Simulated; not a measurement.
# Amorphous B2O3: valence band and core levels, part 2 of 3

Wanted: XPS lines and valence band of amorphous B2O3, from a random start taken through short hot and cool dynamics.

DFT, PBE, plane-wave PAW, scalar-relativistic; PAW set soft_1.

So far. Step 5 (Dynamics at 300 K): Beyond half the shortest lattice vector, 4.0 Å, g(r) counts periodic images.

### Step 7. Valence states

First the ground state, then the DOS by atom and shell, which the cross sections turn into spectra.

Contents of input.yaml:

```yaml
crystal:
  lattice:
    - [7.936535026, 0.0, 0.0]
    - [0.0, 7.936535026, 0.0]
    - [0.0, 0.0, 7.936535026]
  atoms:
    - { symbol: B, position: [0.4852802465, 0.752944723, 0.4467551711] }
    - { symbol: B, position: [0.3247322346, 1.2337694407, 0.2715296935] }
    - { symbol: B, position: [0.5103047527, 0.4345840739, 0.4487469064] }
    - { symbol: B, position: [0.2239648585, 0.1701363554, 0.7673314513] }
    - { symbol: B, position: [0.580654036, 0.2135242842, 0.0937023673] }
    - { symbol: B, position: [0.0019077728, 0.2327743118, 0.3417190158] }
    - { symbol: B, position: [0.6284536308, 0.7145956171, 0.1860664535] }
    - { symbol: B, position: [0.7778717836, 0.4688565288, 0.0784662191] }
[... 28 atom lines left out ...]
    - { symbol: O, position: [0.4062699098, 0.3019009827, 0.4083995178] }
    - { symbol: O, position: [0.3594766005, 0.6026233202, -0.161120835] }
    - { symbol: O, position: [0.6276266744, 0.3796548644, 0.092217253] }
    - { symbol: O, position: [0.0882688853, 1.2240060361, 0.8218095741] }
kpoints:
  mp_grid: { grid: [2, 2, 2] }
scf:
  occupations: { method: fermi_dirac, width: 0.03 }
  n_extra_bands: 28
hamiltonian:
  xc: pbe
  pseudopotentials: { kind: paw, paw: { folder: soft_1 } }
output:
  forces: true
  stress: true
  dos:
    projected:
      site_lists:
        B: [0, 1, 2, 3, 4, 5, 6, 7, 8, 9, 10, 11, 12, 13, 14, 15]
        O: [16, 17, 18, 19, 20, 21, 22, 23, 24, 25, 26, 27, 28, 29, 30, 31, 32, 33, 34, 35, 36, 37, 38, 39]
    de: 0.05
    e_range: [-30, 12]
    method: { smearing: { sigma: 0.15, scheme: gaussian } }
  write_density: true
  write_potential: true
  elf: true
  volumetric_format: npy
```

Run with:

```console
> dft run input.yaml --threads 8 --pin off --max-ram 23552MiB --backend cpu --events-out ev --progress --plain --runs-dir out
```

Elapsed: 8.9 s, on 8 threads of Arm Neoverse V2, shared host; peak memory 2.3 GiB.

A gap read on the k-mesh alone can miss the band edges.

Numbers from this step:

```
pressure                                       : 1.057 GPa
gap on the k-mesh                              : 5.567 eV
zero of energy                                 : valence-band maximum
share of occupied states in no projected shell : 0.0079 of the occupied states in the window
```

The DOS has structure finer than the step of the table below, so its rows give means over 1 eV, whole bins alone (the curve runs from -22.6 to 10.2 eV). Peaks (eV: height): total -18.0: 29.5, -6.4: 16.8, -5.9: 19.0, -1.1: 33.2; O 2p -9.8: 5.23, -5.9: 13.0, -1.1: 31.7; B 2p -18.0: 8.16, -5.9: 5.20, 6.6: 10.4, 7.5: 9.12; B 2s -19.6: 3.30, -8.6: 2.52, 7.8: 1.44, 9.5: 2.73; O 2s -20.7: 4.57, -18.0: 20.5.

DOS against E, zero at the valence-band maximum; means over each step; values in states/eV/cell:

```tsv
E (eV)	total	O 2p	B 2p	B 2s	O 2s
-22	0	0	0	0	0
-21	1.89	0.0380	0.231	0.352	1.26
-20	10.1	0.314	1.01	2.13	6.55
-19	15.4	0.450	2.94	1.66	10.2
-18	19.6	0.300	5.22	0.379	13.6
-17	1.01	0.0147	0.275	0.0122	0.703
-16	0	0	0	0	0
-15	0	0	0	0	0
-14	0	0	0	0	0
-13	0	0	0	0	0
-12	0	0	0	0	0
-11	0	0	0	0	0
-10	2.00	1.45	0.185	0.337	0.0114
-9	7.62	5.48	0.506	1.47	0.0878
-8	10.4	7.27	1.47	1.36	0.178
-7	13.3	9.01	3.29	0.619	0.162
-6	13.5	9.24	3.56	0.321	0.201
-5	5.69	3.87	1.50	0.0489	0.190
-4	14.5	10.5	3.28	0.0597	0.552
-3	17.3	13.8	2.53	0.0843	0.742
-2	23.3	20.9	1.44	0.0754	0.696
-1	28.8	27.4	0.542	0.0515	0.462
0	7.58	7.31	0.121	0.00769	0.0764
1	0	0	0	0	0
2	0	0	0	0	0
3	0	0	0	0	0
4	0	0	0	0	0
5	0.317	0.0444	0.202	0.0365	0.0131
6	8.71	1.30	5.97	0.656	0.314
7	13.1	2.35	8.19	1.01	0.577
8	12.4	2.36	6.89	1.12	0.644
9	9.39	1.29	3.51	1.57	0.760
```

Simulated valence spectra by photon energy, shown to 13 eV, since a deeper line would dwarf them at some energies; the 100 % can be that line's tail at the edge; this run's widths, added to any smearing of the DOS itself: Gaussian 0.45 eV, Lorentzian 0.05 eV. The intensity by binding energy, zero at the valence-band maximum; values in % of the maximum within 13 eV:

```tsv
binding energy (eV)	21.2 eV	40.8 eV	100 eV	1486.7 eV	5414.7 eV
-1.0	0.492	0.488	0.488	0.536	0.522
-0.5	2.22	2.22	2.21	2.06	1.63
0.0	26.8	26.8	26.6	23.6	17.1
0.5	61.3	61.4	61.4	59.5	49.6
1.0	98.1	98.1	98.1	97.0	83.1
1.5	87.1	86.8	87.0	94.0	89.9
2.0	76.4	75.2	75.6	92.2	99.6
2.5	61.2	59.1	59.4	81.1	95.9
3.0	53.2	50.3	50.5	74.9	93.7
3.5	44.3	40.9	40.8	61.9	78.6
4.0	42.8	38.6	38.1	55.0	67.9
4.5	29.6	26.3	25.8	36.8	45.3
5.0	16.3	14.3	13.9	19.2	23.0
5.5	20.9	18.5	17.9	21.8	23.5
6.0	43.4	37.9	36.4	39.6	38.3
6.5	43.1	37.7	36.2	38.9	36.5
7.0	38.2	33.6	32.3	35.7	34.1
7.5	32.7	29.6	29.0	36.6	38.7
8.0	30.2	28.2	28.1	39.0	43.3
8.5	30.2	28.9	29.2	41.2	45.4
9.0	22.8	22.1	22.4	31.6	34.3
9.5	6.99	6.74	6.80	9.11	9.51
10.0	7.61	7.25	7.28	9.31	9.40
10.5	0.485	0.466	0.475	0.786	0.985
11.0	0.171	0.167	0.176	0.431	0.653
11.5	-	0.118	0.129	0.400	0.650
12.0	-	0.0933	0.106	0.407	0.695
12.5	-	0.0784	0.0935	0.438	0.773
```

Maxima picked by a test of local sharpness, so broad peaks and shoulders can be missing; peaks within 0.45 eV of a curve's cut are left out. Valence peaks, by row:

```tsv
photon energy (eV)	binding energy (eV)	height (% of the maximum within 13 eV)	main shell	its share (%)
21.2	9.806	10	O 2p	85.39
21.2	8.606	30.83	O 2p	85.41
21.2	6.106	44.24	O 2p	78.6
21.2	3.706	45.07	O 2p	84.18
21.2	1.106	100	O 2p	98.54
40.8	18.16	22.38	O 2s	69.98
40.8	9.806	9.54	O 2p	89.94
40.8	8.656	29.6	O 2p	89.45
40.8	8.056	28.25	O 2p	89.5
40.8	6.106	38.69	O 2p	90.27
40.8	3.656	41.27	O 2p	92.49
40.8	1.106	100	O 2p	98.97
100	19.51	38.25	O 2s	84.19
100	18.16	58.56	O 2s	93.34
100	9.806	9.57	O 2p	88.84
100	8.656	29.97	O 2p	87.53
100	6.106	37.12	O 2p	93.24
100	1.106	100	O 2p	98.06
1487	19.46	504.9	O 2s	95.93
1487	18.16	825.9	O 2s	99.36
1487	9.806	12.21	O 2p	52.73
1487	8.656	42.43	O 2p	46.81
1487	6.106	40.4	O 2p	64.86
1487	2.656	81.48	O 2p	50.52
1487	1.856	93.84	O 2p	61.53
1487	1.156	100	O 2p	74.02
5415	19.46	972.4	O 2s	97.02
5415	18.16	1605	O 2s	99.61
5415	9.806	12.28	B 2s	54.01
5415	8.656	46.63	B 2s	47.73
5415	6.106	38.9	O 2s	55.52
5415	2.756	99.13	O 2s	78.58
5415	1.956	100	O 2s	71.03
```

The intensity has structure finer than the step of the table below, so its rows give means over 1 eV, whole bins alone (the curve runs from -22.6 to 1.47 eV). Peaks (eV: height): B K -18.1: 99.8, -6.1: 65.4, -4.0: 54.3; B K, E along x -18.1: 140, -6.0: 89.7; B K, E along y -18.1: 83.1, -6.4: 64.0, -4.1: 68.8; B K, E along z -18.1: 76.2, -6.1: 53.3, -4.0: 77.3; O K -6.2: 36.2, -1.1: 100.0.

Shapes are the site's partial DOS without matrix elements, which overweights lines from ligand s bands. Table of intensity by emission energy less the core level's binding energy, zero at the valence-band maximum; means over each step; 7 of 8 lines; values in % of the unpolarised maximum:

```tsv
emission energy less the core level's binding energy (eV)	B K	B K, E along x	B K, E along y	B K, E along z	O K	O K, E along x	O K, E along y
-22	0.212	0.304	0.174	0.159	0.0505	0.0608	0.0468
-21	3.85	6.72	2.67	2.15	0.218	0.340	0.195
-20	18.1	24.0	16.2	14.1	1.13	1.56	0.986
-19	50.1	71.4	42.2	36.7	1.61	2.27	1.24
-18	79.1	109	63.3	65.2	1.08	1.64	0.750
-17	8.77	10.0	5.71	10.6	0.197	0.255	0.132
-16	0.390	0.510	0.309	0.350	0.0977	0.113	0.0895
-15	0.192	0.249	0.160	0.168	0.110	0.125	0.103
-14	0.137	0.173	0.119	0.120	0.136	0.156	0.127
-13	0.123	0.151	0.111	0.108	0.181	0.213	0.169
-12	0.137	0.166	0.126	0.119	0.268	0.328	0.248
-11	0.222	0.284	0.208	0.173	0.566	0.750	0.521
-10	3.11	4.74	3.07	1.54	5.70	8.49	5.35
-9	9.04	12.6	7.77	6.79	19.2	28.8	15.8
-8	25.6	36.5	21.2	19.2	27.0	34.7	24.1
-7	53.1	70.5	49.7	39.0	32.2	40.2	27.5
-6	56.8	75.3	49.3	45.9	31.8	37.4	27.7
-5	28.9	12.9	31.7	42.2	18.0	16.2	16.2
-4	51.1	16.3	64.2	73.0	36.3	30.4	41.4
-3	41.9	17.3	53.1	55.4	50.6	49.4	51.9
-2	24.4	14.2	30.5	28.6	75.7	66.5	76.1
-1	9.47	6.09	11.0	11.3	90.3	71.5	97.0
0	2.41	1.57	3.54	2.11	30.6	28.6	36.7
```

Sums over each group's atoms; left-over states aren't shared out by site. Site centres, by row:

```tsv
group	element	shell	occupied states	centre of occupied part (eV)	centre up to the window's top (eV)
B	B	2s	8.969	-13.72	-5.034
B	B	2p	28.11	-9.738	-1.466
O	O	2s	35.64	-17.37	-15.37
O	O	2p	117.4	-3.69	-2.987
```

Shapes are the site's partial DOS without matrix elements, which overweights lines from ligand s bands. Emission peaks, by row:

```tsv
line	energy (eV)	height (%)
B K	-18.16	100
B K	-9.806	5.07
B K	-6.106	65.44
B K	-4.056	54.3
B K, E along x	-20.66	13.22
B K, E along x	-18.16	140.2
B K, E along x	-9.806	7.779
B K, E along x	-6.656	79.13
B K, E along x	-6.006	90
B K, E along x	-3.856	17.64
B K, E along x	-2.656	19.06
B K, E along y	-18.16	83.33
B K, E along y	-9.806	5.037
B K, E along y	-6.456	64.1
B K, E along y	-4.106	68.83
B K, E along z	-18.16	76.46
B K, E along z	-6.106	53.47
B K, E along z	-4.006	77.37
O K	-9.756	8.421
O K	-6.256	36.24
O K	-1.106	100
O K, E along x	-9.756	12.59
O K, E along x	-8.706	38.8
O K, E along x	-6.656	42.91
O K, E along x	-1.006	76.54
O K, E along y	-9.806	7.997
O K, E along y	-6.206	32.34
O K, E along y	-1.156	110.2
O K, E along z	-6.206	34.98
O K, E along z	-1.156	114.4
```

The broadened DOS, unweighted empty DOS by E, zero at the valence-band maximum; read off at these points:

E (eV), broadened DOS, unweighted empty DOS (states/eV/cell) and a bar:
```
    -0.93        0.0 
    -0.63        0.0 
    -0.33        0.0 
    -0.03        0.0 
     0.17        0.0 
     0.47        0.0 
     0.77        0.0 
     1.07        0.0 
     1.37        0.0 
     1.67        0.0 
     1.87        0.0 
     2.17        0.0 
     2.47        0.0 
     2.77        0.0 
     3.07        0.0 
     3.37        0.0 
     3.57        0.0 
     3.87        0.0 
     4.17        0.0 
     4.47        0.0 
     4.77        0.0 
     5.07        0.2 
     5.27        1.2 ###
     5.57        4.9 ##########
     5.87        7.6 ################
     6.17        9.6 ####################
     6.47       12.9 ###########################
     6.67       13.6 #############################
     6.77       13.2 ############################
     6.97       12.1 ##########################
     7.27       12.8 ###########################
     7.57       14.2 ##############################
     7.67       14.2 ##############################
     7.87       13.5 #############################
     8.17       11.2 ########################
     8.47        9.4 ####################
     8.67        9.1 ###################
     8.97        9.5 ####################
     9.27        9.6 ####################
     9.57        9.3 ####################
```

ELF in the ab plane at fractional z = 0.076, with atoms of B and O within 0.2 Å of it. It is the smooth field of the valence electrons, not physical close to the nuclei.

Values, 12 rows by 16 columns, each cell a mean:
```
0.78 0.61 0.07 0.01 0.00 0.00 0.01 0.02 0.02 0.16 0.44 0.43 0.18 0.45 0.75 0.47
0.58 0.18 0.06 0.13 0.03 0.03 0.31 0.51 0.44 0.24 0.07 0.03 0.03 0.22 0.62 0.72
0.09 0.06 0.24 0.26 0.03 0.17 0.75 0.81 0.73 0.73 0.33 0.17 0.22 0.12 0.09 0.16
0.01 0.06 0.16 0.09 0.01 0.21 0.76 0.70 0.56 0.68 0.28 0.52 0.76 0.73 0.30 0.03
0.01 0.01 0.02 0.01 0.01 0.05 0.35 0.61 0.56 0.27 0.18 0.64 0.82 0.72 0.27 0.03
0.36 0.10 0.01 0.00 0.00 0.01 0.03 0.06 0.09 0.17 0.19 0.39 0.52 0.36 0.29 0.40
0.76 0.34 0.02 0.00 0.00 0.00 0.01 0.11 0.64 0.82 0.72 0.69 0.14 0.53 0.79 0.83
0.65 0.18 0.01 0.00 0.02 0.10 0.09 0.08 0.56 0.73 0.56 0.75 0.33 0.51 0.78 0.82
0.15 0.02 0.02 0.01 0.10 0.49 0.63 0.46 0.33 0.58 0.67 0.37 0.07 0.11 0.33 0.37
0.01 0.01 0.03 0.02 0.21 0.75 0.83 0.80 0.55 0.13 0.53 0.48 0.31 0.17 0.09 0.04
0.19 0.05 0.01 0.01 0.19 0.72 0.85 0.71 0.29 0.53 0.75 0.61 0.79 0.42 0.31 0.34
0.75 0.49 0.06 0.00 0.05 0.31 0.45 0.23 0.06 0.53 0.80 0.73 0.68 0.35 0.75 0.76
```
Columns run along a (7.9 Å), rows up along b (7.9 Å). Atoms in or near the plane, at fractional coordinates: B at (0.58, 0.21), B at (0.78, 0.47), O at (0.69, 0.08), O at (0.96, 0.95), O at (0.49, 0.72), O at (0.63, 0.38).

Valence density in the ab plane at fractional z = 0.076, with atoms of B and O within 0.2 Å of it. It is the smooth field of the valence electrons, not physical close to the nuclei.

Ten steps, logarithmic in the rise over the least value, from '_' (0.0 e/Å³) to '@' (7.9 e/Å³), each cell a mean:
```
%%++::____________________::--------==**@@@@
%%++::______________________........--++%%@@
++--..____________..........________::==****
--::....________..--====--::..______..::----
........______..::++####**==::..............
______________..--##@@@@##++--::----::..____
______________..--**@@@@##++--==++++==::..__
________________::==****++----==****++--..__
________________..::------::::==****++--..__
____________________........::==++**++--::..
..____________________..::::--====++====----
--..__________________::==++**++++==++****++
==..________________..--**%%%%##++==++**##**
--..________________..--##@@@@##++====******
::..____________....::--**%%%%**==::--======
..__________..::------==++****==::....::::::
____________..--++**++++======--::........__
____________::==######++==++++++--::::....__
____________..==**##**++==**####**==--::::..
....________..--==++==----**%%@@%%**==----::
==::..________..::::::..--++%%@@%%**++++++++
**==..__________________..==**##**====**##%%
```
Columns run along a (7.9 Å), rows up along b (7.9 Å). Atoms in or near the plane, at fractional coordinates: B at (0.58, 0.21), B at (0.78, 0.47), O at (0.69, 0.08), O at (0.96, 0.95), O at (0.49, 0.72), O at (0.63, 0.38).

Electrostatic potential energy in the ab plane at fractional z = 0.076, with atoms of B and O within 0.2 Å of it. With pseudopotentials it is smooth inside the atoms' cores, unlike the true potential.

Ten even steps from '_' (-39 eV) to '@' (9 eV), each cell a mean:
```
..##@@@@@@@@@@@@@@@@@@@@@@@@@@@@%%%%##++____
::%%@@@@@@@@@@@@@@@@@@@@@@@@@@@@@@@@%%**..__
**@@@@@@@@@@@@@@@@@@@@@@@@@@@@@@@@@@@@%%**==
@@@@@@@@@@@@@@@@@@@@%%%%@@@@@@@@@@@@@@@@@@@@
@@@@@@@@@@@@@@@@@@##--::**%%%%%%@@@@@@@@@@@@
@@@@@@@@@@@@@@@@@@==____::####%%@@@@@@@@@@@@
@@@@@@@@@@@@@@@@@@++____::####%%%%##@@@@@@@@
@@@@@@@@@@@@@@@@@@%%++==##%%%%%%++==##@@@@@@
@@@@@@@@@@@@@@@@@@@@@@@@@@@@%%%%++==##@@@@@@
@@@@@@@@@@@@@@@@@@@@@@@@@@@@%%%%++==**%%@@@@
@@@@@@@@@@@@@@@@@@@@@@@@@@@@%%**..__::##@@@@
@@@@@@@@@@@@@@@@@@@@@@@@@@**++==____..++**%%
@@@@@@@@@@@@@@@@@@@@@@@@++..__::::..--==::++
@@@@@@@@@@@@@@@@@@@@@@@@==____::****##**==**
@@@@@@@@@@@@@@@@@@@@@@%%++....++%%%%@@%%%%@@
@@@@@@@@@@@@@@@@@@@@%%**--::++%%@@@@@@@@@@@@
@@@@@@@@@@@@@@@@##++**--____--##@@@@@@@@@@@@
@@@@@@@@@@@@@@%%==..----____--##%%%%%%%%@@@@
@@@@@@@@@@@@@@@@++::==**----::::++######%%@@
@@@@@@@@@@@@@@@@%%##%%%%##++____..==----##%%
%%@@@@@@@@@@@@@@@@@@@@@@@@**..__..--..::**##
==@@@@@@@@@@@@@@@@@@@@@@@@@@**==++**====::..
```
Columns run along a (7.9 Å; values clipped at the 3rd and 97th percentile), rows up along b (7.9 Å). Atoms in or near the plane, at fractional coordinates: B at (0.58, 0.21), B at (0.78, 0.47), O at (0.69, 0.08), O at (0.96, 0.95), O at (0.49, 0.72), O at (0.63, 0.38).

The spectra weight each projected shell by its atomic cross section (Dirac–Hartree–Slater) and angular factor, for unpolarised light with the analyser at 90° from the beam. Broadening, on top of any smearing of the DOS itself: a Gaussian of 0.45 eV and a Lorentzian of 0.05 eV plus 0 times the binding energy (full widths), Fermi edge at 20 K. Curves are cut 10 eV under the photon energy, above any shell that the free atom's threshold puts out of reach, or at the lower edge of the window: 11.2 eV at 21.2 eV, 22.7 eV at 40.8 eV, 22.7 eV at 100 eV, 22.7 eV at 1486.7 eV and 22.7 eV at 5414.7 eV. Dipole terms alone, which is rough above 3 keV; no background, satellites or final-state effects.

Share of each shell in the spectrum's area (%), by photon energy:

```tsv
shell	21.2 eV	40.8 eV	100 eV	1486.7 eV	5414.7 eV
B 2s	1.2	2.2	2.5	3.2	2.7
B 2p	9.5	4.8	1.6	0.1	0.0
O 2s	0.0	7.4	22.4	83.0	93.3
O 2p	89.3	85.6	73.5	13.7	4.0
```

The largest force component on a free atom is 0.037 eV/Å, a little over the usual target of 0.03 eV/Å.

### Step 8. Z+1 stand-in on atom 1

System of this step: B15CO24. The cell holds 40 atoms: 1 C, 15 B and 24 O. Its edges and angles: a = 7.937 Å, b = 7.937 Å, c = 7.937 Å, α = 90.0°, β = 90.0°, γ = 90.0°.

An atom with a screened core hole acts much like the next element, so total energies with that element on different sites give core-level shifts.

Changes to input.yaml since step 7:

```diff
@@ -6,3 +6,3 @@
   atoms:
-    - { symbol: B, position: [0.4852802465, 0.752944723, 0.4467551711] }
+    - { symbol: C, position: [0.4852802465, 0.752944723, 0.4467551711] }
     - { symbol: B, position: [0.3247322346, 1.2337694407, 0.2715296935] }
@@ -50,3 +50,3 @@
   occupations: { method: fermi_dirac, width: 0.03 }
-  n_extra_bands: 28
+  n_extra_bands: 30
 hamiltonian:
@@ -57,13 +57 @@
   stress: true
-  dos:
-    projected:
-      site_lists:
-        B: [0, 1, 2, 3, 4, 5, 6, 7, 8, 9, 10, 11, 12, 13, 14, 15]
-        O: [16, 17, 18, 19, 20, 21, 22, 23, 24, 25, 26, 27, 28, 29, 30, 31, 32, 33, 34, 35, 36, 37, 38, 39]
-    de: 0.05
-    e_range: [-30, 12]
-    method: { smearing: { sigma: 0.15, scheme: gaussian } }
-  write_density: true
-  write_potential: true
-  elf: true
-  volumetric_format: npy
```

Run time: 16 s. Hardware: 8 threads; peak memory 2.4 GiB.

This run has no spin polarisation although its electron count is odd.

This step gave:

| Item | Value |
| --- | --- |
| free energy | -16233.8233 eV |
| energy at zero smearing | -16233.8046 eV |
| smearing term TS | 0.03744 eV |
| Fermi energy | 4.793 eV |
| pressure | 0.4889 GPa |

Forces of up to 2.19 eV/Å remain, so this geometry is not at rest at this level.

### Step 9. Z+1 stand-in on atom 2

System of this step: B15CO24. The cell holds 40 atoms: 15 B, 1 C and 24 O. Its edges and angles: a = 7.937 Å, b = 7.937 Å, c = 7.937 Å, α = 90.0°, β = 90.0°, γ = 90.0°.

The same swap on atom 2.

Changes to input.yaml since step 8:

```diff
@@ -6,4 +6,4 @@
   atoms:
-    - { symbol: C, position: [0.4852802465, 0.752944723, 0.4467551711] }
-    - { symbol: B, position: [0.3247322346, 1.2337694407, 0.2715296935] }
+    - { symbol: B, position: [0.4852802465, 0.752944723, 0.4467551711] }
+    - { symbol: C, position: [0.3247322346, 1.2337694407, 0.2715296935] }
     - { symbol: B, position: [0.5103047527, 0.4345840739, 0.4487469064] }
```

Run time: 12 s. Hardware: 8 threads; peak memory 2.4 GiB.

This step gave:

* free energy: -16233.6584 eV
* energy at zero smearing: -16233.6429 eV
* smearing term TS: 0.03095 eV
* Fermi energy: 4.929 eV
* pressure: 0.3617 GPa

The run ends at a pressure of 0.36 GPa, with forces up to 2.3 eV/Å.

(Part 2 of 3 ends here.)

[Logs are printed without paths, hosts, clocks, repeated set-up lines and the standing remarks that a program may print on its own settings, such as how far it seeks lower states.]

[Hosts, paths, dates, database ids (printed as entryN), source tags and the programs' standing remarks are cut or masked in the printed files.]

[Maps of the electrostatic potential energy from the program leave out the sawtooth potential of an applied field or a dipole correction, so their vacuum need not be flat; work functions include it.]
